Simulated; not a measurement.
## What other settings do to the phonons of SnTe2 (model cell, started as rutile)

Which inputs matter for the phonons of SnTe2 (model cell, started as rutile), and which break the run?

Program: an electronic-structure code. Level of theory: DFT PBE, scalar-relativistic, plane waves, PAW. Results are calculated unless marked as measured.

The structure was built from a prototype and need not be the compound's stable phase.

### 1. The starting structure

Symmetry: P4_2/mnm, No. 136, tetragonal system. The conventional cell has a = 7.058 Å, b = 7.058 Å, c = 4.424 Å, α = 90.00°, β = 90.00°, γ = 90.00°. Sn has 6 Te at 2.97 to 3.01 Å nearest. Nearest to Te lie 3 Sn at 2.97 to 3.01 Å. Farther neighbours and most contacts between anions are not listed.

### 2. Linear response at the zone centre

The cell comes from relaxations at this level that are not shown. The zone centre comes first: it holds the modes that light can see, as far as symmetry allows. No field response is asked, since the mesh shows no gap.

input.yaml reads:

```yaml
crystal:
  lattice:
    - [7.0577214653, 0.0, 0.0]
    - [0.0, 7.0577214653, 0.0]
    - [0.0, 0.0, 4.4240602484]
  atoms:
    - { symbol: Sn, position: [0.0, 0.0, 0.0] }
    - { symbol: Sn, position: [0.5, 0.5, 0.5] }
    - { symbol: Te, position: [0.3020693096, 0.3020693096, 0.0] }
    - { symbol: Te, position: [0.6979306904, 0.6979306904, 0.0] }
    - { symbol: Te, position: [0.8020693096, 0.1979306904, 0.5] }
    - { symbol: Te, position: [0.1979306904, 0.8020693096, 0.5] }
kpoints:
  mp_grid: { grid: [6, 6, 8] }
hamiltonian:
  xc: pbe
scf:
  occupations: { method: methfessel_paxton, width: 0.2 }
output:
  eigenvalues: true
phonons:
  method: dfpt
```

The run is started by

```bash
> dft run input.yaml --threads 4 --pin off --max-ram 14336MiB --backend cpu --events-out ev --progress --plain --runs-dir out
```

Numbers of over 12 decimals in the logs are rounded to 6 here.

The log of the run:

```text
zone centre: on kpoints.mp_grid the ground state, and the responses unless they are solved on pairs of k-points, stand on 100 of the mesh's 288 k-points, reduced under 2 symmetry operations, with k and −k counted as one. Each operation leaves every solved displacement unchanged or reverses it
Engine: dft, aarch64-unknown-linux-gnu
Pseudopotentials: kind: paw
Pseudopotential: Sn, paw, valence charge 14, recommended cutoff 420 eV (normal), Sn.paw
Pseudopotential: Te, paw, valence charge 16, recommended cutoff 420 eV (normal), Te.paw
Functional definition: PBE
  parameter kappa = 0.804
  parameter beta = 0.066725
  exchange = pbe_x(kappa = kappa, mu = beta*pi^2/3)
  correlation = pbe_c(beta = beta)
Crystal: 6 atoms, lattice volume = 220.369 Å³
Basis set: ecut = 420 eV, 4307 PW (Γ), exchange–correlation on 96×96×60 points (8 copies of the dense FFT grid, shifted against one another)
Bands: 56, of which v1, the nominal top of the filled ones, is band 46 counted from 1 (45 counted from 0)
Symmetry: 16 space group operations
k-points: 100 of 288 (irreducible under 2 space group operations, time reversal used)
Non-local potential: Sn, projectors of the file, l = 0: 2, l = 1: 2, l = 2: 2, l = 3: 2
Non-local potential: Te, projectors of the file, l = 0: 2, l = 1: 2, l = 2: 2, l = 3: 2
PAW form: soft (Blöchl's): semilocal exchange-correlation on the pseudo side does not see the compensation charge
PAW one-centre angular grid: Sn, 590 points (default); XC on 64 Gauss nodes
PAW one-centre angular grid: Te, 590 points (default); XC on 64 Gauss nodes
Initial density: superposition of atomic densities (neutral atoms: chi_scale 0, normalization atom), corrected by the library's trained network
Initial wavefunctions: pseudopotential atomic-orbital guess
Functional: x = pbe(κ = 0.804, μ = 0.219515), c = pbe(β = 0.066725)
SCF iter   1: F=—  HF=-39967.731625 eV  |F-HF|=—  |Δ(HF+E_count)|=         —  Δρ=1.80e-3  dr2=6.86e-3  ethr=1.77e-3  ⟨swp⟩=8.0  Hψ=22907  notcnv=0
preconditioner: auto → LDOS  [metal: Δε(μ)=0.015 eV  Ē_g=8.256 eV  σ=0.200 eV  W_gap=0.06  n_scr=46 (ndim 8)  ℏωp=14.2 eV  f_vac=0.079  D(μ)=5.02/eV (n_scr^D=38)  β→1.0]
SCF iter   2: F=—  HF=-39967.730127 eV  |F-HF|=—  |Δ(HF+E_count)|=   1.50e-3  S|Δr|=    0.00e0  Δρ=7.17e-4  dr2=9.02e-4  ethr=7.46e-6  ⟨swp⟩=2.1  Hψ=11137  notcnv=0  defer=1
SCF iter   3: F=—  HF=-39967.729721 eV  |F-HF|=—  |Δ(HF+E_count)|=   4.06e-4  S|Δr|=    0.00e0  Δρ=3.01e-4  dr2=1.48e-4  ethr=9.80e-7  ⟨swp⟩=2.0  Hψ=9966  notcnv=0  defer=1
SCF iter   4: F=—  HF=-39967.729658 eV  |F-HF|=—  |Δ(HF+E_count)|=   6.35e-5  S|Δr|=    0.00e0  Δρ=6.63e-5  dr2=6.88e-6  ethr=1.61e-7  ⟨swp⟩=2.0  Hψ=9956  notcnv=0  defer=1
SCF iter   5: F=—  HF=-39967.729687 eV  |F-HF|=—  |Δ(HF+E_count)|=   2.94e-5  S|Δr|=    0.00e0  Δρ=2.19e-5  dr2=9.43e-7  ethr=7.47e-9  ⟨swp⟩=2.0  Hψ=10002  notcnv=0  defer=1
SCF iter   6: F=—  HF=-39967.729687 eV  |F-HF|=—  |Δ(HF+E_count)|=   7.55e-8  S|Δr|=    0.00e0  Δρ=5.18e-6  dr2=4.28e-8  ethr=1.03e-9  ⟨swp⟩=2.0  Hψ=10017  notcnv=0  defer=1
SCF iter   7: F=—  HF=-39967.729687 eV  |F-HF|=—  |Δ(HF+E_count)|=   2.17e-8  S|Δr|=    0.00e0  Δρ=1.31e-6  dr2=3.27e-9  ethr=4.65e-11  ⟨swp⟩=2.0  Hψ=9975  notcnv=0  defer=1
SCF iter   8: F=—  HF=-39967.729687 eV  |F-HF|=—  |Δ(HF+E_count)|=  2.18e-11  S|Δr|=    0.00e0  Δρ=3.55e-7  dr2=2.36e-10  ethr=3.55e-12  ⟨swp⟩=2.0  Hψ=7995  notcnv=0  defer=1
SCF iter   9: F=-39967.729687 eV  HF=-39967.729687 eV  |F-HF|=1.46e-11  |Δ(HF+E_count)|=  1.60e-10  S|Δr|=    0.00e0  Δρ=5.47e-8  dr2=5.97e-12  ethr=1.00e-12  ⟨swp⟩=11.3  Hψ=36231  notcnv=0
SCF 1 converged in 9 iterations: F = -39967.729687 eV  dr2 = 5.97e-12
  greatest PAW one-centre occupation: 0.998 electrons in one spin orbital (limit 2), on the Te atom at site 3 (counted from 0), in its partial waves of l = 2
DFPT response loops at Γ: preconditioner auto → Kerker (q_TF=auto, 2.359 Å⁻¹) (partly filled bands, converged f_vac=0.081); β = 1.00, the filter's whole step (`scf.mixing.beta` (0.50) is not read by the response loops under this deck's `scf.mixing.preconditioner`; to damp them name `kerker` or `kerker_dos`, under which they read `scf.mixing.beta`, and type it under 1.00, their step now; both keys bind the ground state too); Broyden in place of MSR1
SCF converged after 9 iterations
Stability not checked: this state was not tested for a lower state beside it, because cold or Methfessel-Paxton smearing, or corrected tetrahedra, fill the levels in a way that the test cannot read (fill_not_monotonic; see scf.lower_state_search)
Free energy (F): -39967.729687 eV
Harris-Foulkes:  -39967.729687 eV  (|F-HF|=1.46e-11)
Internal energy: -39967.726393 eV  (E = F + TS)
E sigma→0 (E₀):  -39967.728864 eV
Entropy (-TS):   -0.003294 eV (-0.549 meV/atom)
Fermi energy:    6.798882 eV
--- Per-component energies (eV) ---
  E_band       = -1409.066048
  E_kinetic    = 1091.436333
  E_local      = -8121.696158  (includes V_loc(G=0)·N_el)
  E_nonlocal   = -1304.463310
  E_hartree    = 4882.439303
  E_xc         = -1258.015080
  E_vxc        = -603.097878  (∫ρ·V_xc dr)
  E_paw        = -26925.610062  (= ΣΔE_a)
  E_vpaw       = -2236.122769  (= ΣTr[D̂ρ^β])
  E_aug_tail   = -0.000783  (compensation charges beyond the density's cutoff)
  E_ewald      = -8331.816636
  E_smearing   = -0.003294  (= −TS)
  E_closure    = 0.000000  (closes the sum)
  Σ components = -39967.729687   (vs F -39967.729687, Δ=0.00e0)
--- Band table (eV; the first three rows and the last of 100) ---
  k-point 0: bands = [... 42 lower, 6.1167, 6.1167, 6.7689, 6.7689, 7.3910, 7.4573, 8.6786, 8.6786, ... 6 higher]
  k-point 1: bands = [... 42 lower, 5.4147, 6.5494, 6.7845, 6.7845, 7.2510, 7.9511, 9.3127, 9.3127, ... 6 higher]
  k-point 2: bands = [... 42 lower, 4.6276, 6.5073, 6.5073, 6.8349, 6.8498, 8.3424, 9.9957, 10.1983, ... 6 higher]
  k-point 99: bands = [... 42 lower, 6.1659, 6.1659, 6.3520, 6.3520, 6.7320, 6.7320, 10.3692, 10.3692, ... 6 higher]
--- Phonons (Γ-DFPT): 4 representative perturbations + reference, on 100 of 288 k-points (Σ response iterations 12) ---
  k mesh reduced under 2 symmetry operations, with k and −k counted as one. Each operation leaves every solved displacement unchanged or reverses it
  ASR residual: 1.174e-4 → 0.000e0 eV/Å²; symmetrization residual: 2.986e-5 eV/Å²
  ASR residual per site (eV/Å²): 1.17e-4 1.17e-4 1.14e-4 1.14e-4 1.14e-4 1.14e-4
  Γ frequencies (cm⁻¹): -55.46 -55.46 -48.43 -36.33 -11.64 0.00 0.00 0.00 82.03 82.03 86.44 86.44 107.95 114.93 131.07 132.39 135.86 135.86
  non-analytic LO–TO correction: not included (Born effective charges unavailable; polar crystals: no LO–TO splitting at Γ)
```

The job ended after 2.6 min (4 threads of Arm Neoverse V2, shared host; peak memory 3.8 GiB; 10 min of CPU time).

The column dr2 measures how far the density is from self-consistency, as an energy; F and HF (Harris–Foulkes) agree once it is small.

This step gave:

```
volume per atom                                         : 36.73 Å³
gap on the k-mesh                                       : 0 eV
sum-rule residual before enforcement                    : 1.17e-4 eV/Å²
point group                                             : 4/mmm
highest optical mode at the zone centre (no LO-TO term) : 135.9 cm⁻¹
lowest optical zone-centre mode                         : -55.46 cm⁻¹
```

Patterns of degenerate modes are one choice out of their space. The modes at Γ (shares of kinetic energy by element, %) (negative means imaginary):

| mode | frequency (cm⁻¹) | symmetry | Sn % | Te % |
| --- | --- | --- | --- | --- |
| 1 | -55.5 | Eu | 29 | 71 |
| 2 | -55.5 | Eu | 29 | 71 |
| 3 | -48.4 | A2g | 0 | 100 |
| 4 | -36.3 | B1g | 0 | 100 |
| 5 | -11.6 | B1u | 54 | 46 |
| 6 | 0.0 | acoustic | 32 | 68 |
| 7 | 0.0 | acoustic | 32 | 68 |
| 8 | 0.0 | acoustic | 32 | 68 |
| 9 | 82.0 | Eg | 0 | 100 |
| 10 | 82.0 | Eg | 0 | 100 |
| 11 | 86.4 | Eu | 70 | 30 |
| 12 | 86.4 | Eu | 70 | 30 |
| 13 | 108.0 | A1g | 0 | 100 |
| 14 | 114.9 | B2g | 0 | 100 |
| 15 | 131.1 | A2u | 68 | 32 |
| 16 | 132.4 | B1u | 46 | 54 |
| 17 | 135.9 | Eu | 69 | 31 |
| 18 | 135.9 | Eu | 69 | 31 |

Displacements in mode 2 (-55.5 cm⁻¹), the largest set to 1:
```
Sn1 -1.00 -0.21  0.00
Sn2 -0.98  0.07  0.00
Te3  0.39 -0.92  0.00
Te4  0.39 -0.92  0.00
Te5  0.53  0.99  0.00
Te6  0.53  0.99  0.00
```

Displacements in mode 13 (108.0 cm⁻¹), the largest set to 1:
```
Sn1  0.00  0.00  0.00
Sn2  0.00  0.00  0.00
Te3  1.00  1.00  0.00
Te4 -1.00 -1.00  0.00
Te5  1.00 -1.00  0.00
Te6 -1.00  1.00  0.00
```

Before it was imposed, the acoustic sum rule was missed by 1.2e-4 eV/Å². Small misses are needed for a sound result but don't prove that mesh and cutoff are converged. The lowest optical mode is imaginary, 55.5i cm⁻¹, so the energy falls along it.

### 3. The dispersion

Stability and thermal properties need the whole zone. Linear response on a 2×2×2 q mesh gives force constants as far as a supercell of that size would.

input.yaml: that of step 2 with these lines changed.

```diff
@@ -22 +22,9 @@
   method: dfpt
+  qmesh: [2, 2, 2]
+  temperatures: { t_max: 1000, t_step: 50 }
+  qpath:
+    path:
+      - [[0.0, 0.0, 0.0], [0.0, 0.5, 0.0], [0.5, 0.5, 0.0], [0.0, 0.0, 0.0], [0.0, 0.0, 0.5], [0.0, 0.5, 0.5], [0.5, 0.5, 0.5], [0.0, 0.0, 0.5]]
+      - [[0.0, 0.5, 0.0], [0.0, 0.5, 0.5]]
+      - [[0.5, 0.5, 0.0], [0.5, 0.5, 0.5]]
+    npoints: 10
```

The log of the run:

```text
Warning: phonons: the dynamical matrix that this run interpolates holds no multipole term above the dipole-dipole one, and a site of this crystal is no centre of inversion, so its interpolated transverse optical and acoustic branches and sound speeds can stay off near Gamma, and the density of states and the thermodynamics with them. What a run solves at a wave vector of phonons.qpoints, Gamma apart, where the deck admits one, is free of this, and under fd what a larger phonons.supercell samples
[...]
Crystal: 6 atoms, lattice volume = 220.369 Å³
Basis set: ecut = 420 eV, 4307 PW (Γ), exchange–correlation on 96×96×60 points (8 copies of the dense FFT grid, shifted against one another)
Bands: 56, of which v1, the nominal top of the filled ones, is band 46 counted from 1 (45 counted from 0)
Symmetry: 16 space group operations
k-points: 50 of 288
[...]
SCF iter   1: F=—  HF=-39967.731629 eV  |F-HF|=—  |Δ(HF+E_count)|=         —  Δρ=1.80e-3  dr2=6.86e-3  ethr=1.77e-3  ⟨swp⟩=8.1  Hψ=11464  notcnv=0
[...]
SCF iter   9: F=-39967.729687 eV  HF=-39967.729687 eV  |F-HF|=0.00e0  |Δ(HF+E_count)|=  1.46e-10  S|Δr|=    0.00e0  Δρ=5.50e-8  dr2=6.01e-12  ethr=1.00e-12  ⟨swp⟩=11.3  Hψ=18139  notcnv=0
SCF 1 converged in 9 iterations: F = -39967.729687 eV  dr2 = 6.01e-12
[...]
iter 1 solved again at ethr=3.66e-7 eV; its pass at ethr=3.10e-3 eV (dr2=3.36e-4 eV) is discarded
SCF iter   1: F=—  HF=-39967.729655 eV  |F-HF|=—  |Δ(HF+E_count)|=         —  Δρ=7.19e-7  dr2=2.01e-9  ethr=3.66e-7  ⟨swp⟩=3.0  Hψ=18525  notcnv=0
eigensolver tolerance schedule: the retry pair's looser diagonalisation over-reported the residual by 167421.57 of it (diagonalisation noise at an unbounded share of the residual, at the tolerance the schedule requests for it); recorded, not acted on — ethr = c·dr2/N_el stays at c = 1.0e-1
[...]
SCF iter   2: F=—  HF=-39967.729687 eV  |F-HF|=—  |Δ(HF+E_count)|=   3.21e-5  S|Δr|=    0.00e0  Δρ=8.00e-7  dr2=2.35e-9  ethr=2.18e-12  ⟨swp⟩=4.3  Hψ=8137  notcnv=0
[...]
SCF iter   8: F=-39967.729687 eV  HF=-39967.729687 eV  |F-HF|=1.46e-11  |Δ(HF+E_count)|=  7.28e-12  S|Δr|=    0.00e0  Δρ=2.12e-8  dr2=1.69e-12  ethr=1.00e-12  ⟨swp⟩=3.0  Hψ=7382  notcnv=0
SCF 2 converged in 8 iterations: F = -39967.729687 eV  dr2 = 1.69e-12
[...]
phonons: the bands overlap, so this run is a metal and interpolates without the dipole-dipole term. If the crystal is really an insulator or semiconductor, its LO-TO splitting is missing
NSCF: frozen V_eff on 50 k-points
WARN: eigensolver did not converge (k=1): 1 band(s) unlocked after 20 sweeps at ethr=1.22e-12 eV (storage-precision floor; scheduled 1.00e-12 eV) (lowest unlocked band 55, counted from 0; max residual 3.01e-6 eV among the unlocked bands, 3.01e-6 eV over every band; other slots of this pass that fall short are told together in one closing line; warning suppressed until the next SCF loop or pass starts)
[...]
DFPT response loops at q = (0, 0, 0) (fractional): preconditioner auto → Kerker (q_TF=auto, 2.359 Å⁻¹) (partly filled bands, converged f_vac=0.081); β = 1.00, the filter's whole step (`scf.mixing.beta` (0.50) is not read by the response loops under this deck's `scf.mixing.preconditioner`; to damp them name `kerker` or `kerker_dos`, under which they read `scf.mixing.beta`, and type it under 1.00, their step now; both keys bind the ground state too); Broyden in place of MSR1
[...]
SCF converged after 9 iterations
[...]
Free energy (F): -39967.729687 eV
[...]
Internal energy: -39967.726393 eV  (E = F + TS)
E sigma→0 (E₀):  -39967.728864 eV
Entropy (-TS):   -0.003294 eV (-0.549 meV/atom)
Fermi energy:    6.798882 eV
[...]
--- Band table (eV; the first three rows and the last of 50) ---
  k-point 0: bands = [... 42 lower, 6.1167, 6.1167, 6.7689, 6.7689, 7.3910, 7.4573, 8.6786, 8.6786, ... 6 higher]
  k-point 1: bands = [... 42 lower, 5.4147, 6.5494, 6.7845, 6.7845, 7.2510, 7.9511, 9.3127, 9.3127, ... 6 higher]
  k-point 2: bands = [... 42 lower, 4.6276, 6.5073, 6.5073, 6.8349, 6.8498, 8.3424, 9.9957, 10.1983, ... 6 higher]
  k-point 49: bands = [... 42 lower, 6.1659, 6.1659, 6.3520, 6.3520, 6.7320, 6.7320, 10.3692, 10.3692, ... 6 higher]
--- Phonons (Γ-DFPT): 4 representative perturbations + reference (Σ response iterations 12) ---
  ASR residual: 1.167e-4 → 0.000e0 eV/Å²; symmetrization residual: 2.980e-5 eV/Å²
  ASR residual per site (eV/Å²): 1.16e-4 1.16e-4 1.17e-4 1.17e-4 1.17e-4 1.17e-4
[...]
--- Phonons (arbitrary-q DFPT): 6 irreducible q on the 2×2×2 mesh ---
  q = [0.0000, 0.0000, 0.0000] (star 1, of the zone-centre solve; hermiticity 1.38e-5, symmetrization 8.99e-12): -55.46 -55.46 -48.43 -36.33 -11.64 -0.00 -0.00 0.00 82.03 82.03 86.44 86.44 107.95 114.93 131.07 132.39 135.86 135.86
  q = [0.0000, 0.0000, -0.5000] (star 1, 4 solved perturbations in 330 linear systems a pass and spin channel, the states on 100 of 288 k-point pairs; hermiticity 1.33e-5, symmetrization 4.84e-12): -57.93 -57.93 -45.19 -45.19 25.05 25.05 59.29 59.29 87.88 87.88 90.10 90.10 97.84 97.84 118.99 118.99 133.69 133.69
  q = [0.0000, -0.5000, 0.0000] (star 2, 6 solved perturbations on 100 of 288 k-point pairs; hermiticity 1.55e-5, symmetrization 2.93e-6): -56.43 -56.43 -44.81 -44.81 -8.11 -8.11 51.96 51.96 63.24 63.24 83.77 83.77 125.35 125.35 130.95 130.95 133.94 133.94
[...]
sum rule: each row above includes the acoustic sum rule's correction from the zone centre's row sums; it moved no ω² by more than (0.63 cm⁻¹)²
  mesh force constants: q→R imaginary residual 1.03e-17; ASR residual 1.167e-4 → 0.000e0 eV/Å²; symmetrization residual 2.665e-15 eV/Å²
  interpolated dispersion: 93 rows × 18 modes
  density of states and harmonic sums: on the 10×10×14 q-mesh, interpolated from the force constants of a 2×2×2 supercell (no non-analytic term)
  largest difference from the sums on the solved wave vectors: F 3.68e-1 eV, S 4.68e-4 and C_V 1.00e-4 eV/K
  zero-point energy: 0.073828 eV/cell   skipped modes (ω ≤ 0): 785, of them read as no rigid motion or as one in doubt: 782 (4.588e0 modes/cell left out, lowest -63.89 cm⁻¹)   left out of the sums: 2.55e-1 of the cell's modes: C_V's classical limit lies that fraction below 3 k_B per atom; for a crystal, a wire or a layer, F and S can be off by more, and a phonons.interpolated_qmesh denser along its periods is the remedy for the sampling
```

Run time: 15 min. Hardware: 4 threads; peak memory 3.2 GiB.

This step gave:

```
lowest frequency on the path                            : -63.89 cm⁻¹
highest frequency on the path or at a solved wavevector : 136.7 cm⁻¹
lowest mode on the q mesh (acoustic modes at Γ apart)   : -63.89 cm⁻¹
```

Frequencies (cm⁻¹) solved at each irreducible wavevector; negative means imaginary. Frequencies by wavevector, by row:

| q in reciprocal lattice units | star | mode 1 | mode 2 | mode 3 | mode 4 | mode 16 | mode 17 | mode 18 |
| --- | --- | --- | --- | --- | --- | --- | --- | --- |
| 0 0 0 | 1 | -55.5 | -55.5 | -48.4 | -36.3 | 132.4 | 135.9 | 135.9 |
| 0 0 -0.5 | 1 | -57.9 | -57.9 | -45.2 | -45.2 | 119 | 133.7 | 133.7 |
| 0 -0.5 0 | 2 | -56.4 | -56.4 | -44.8 | -44.8 | 130.9 | 133.9 | 133.9 |
| 0 -0.5 -0.5 | 2 | -52 | -52 | -41 | -41 | 122 | 135.1 | 135.1 |
| -0.5 -0.5 0 | 1 | -63.9 | -63.9 | -55.6 | -55.6 | 130.5 | 133.5 | 133.5 |
| -0.5 -0.5 -0.5 | 1 | -45.8 | -45.8 | -39.3 | -39.3 | 119.9 | 136.6 | 136.6 |

Symmetry leaves 6 wavevectors to solve. The lowest mode among them, the acoustic zeros apart, lies at q = (-0.5, -0.5, 0) and is imaginary, 63.9i cm⁻¹, so the energy falls along it.

[end of part 1 of 2]

[Logs are printed without paths, hosts, clocks, repeated set-up lines and the standing remarks that a program may print on its own settings, such as how far it seeks lower states.]

[Hosts, paths, dates, database ids (printed as entryN), source tags and the programs' standing remarks are cut or masked in the printed files.]
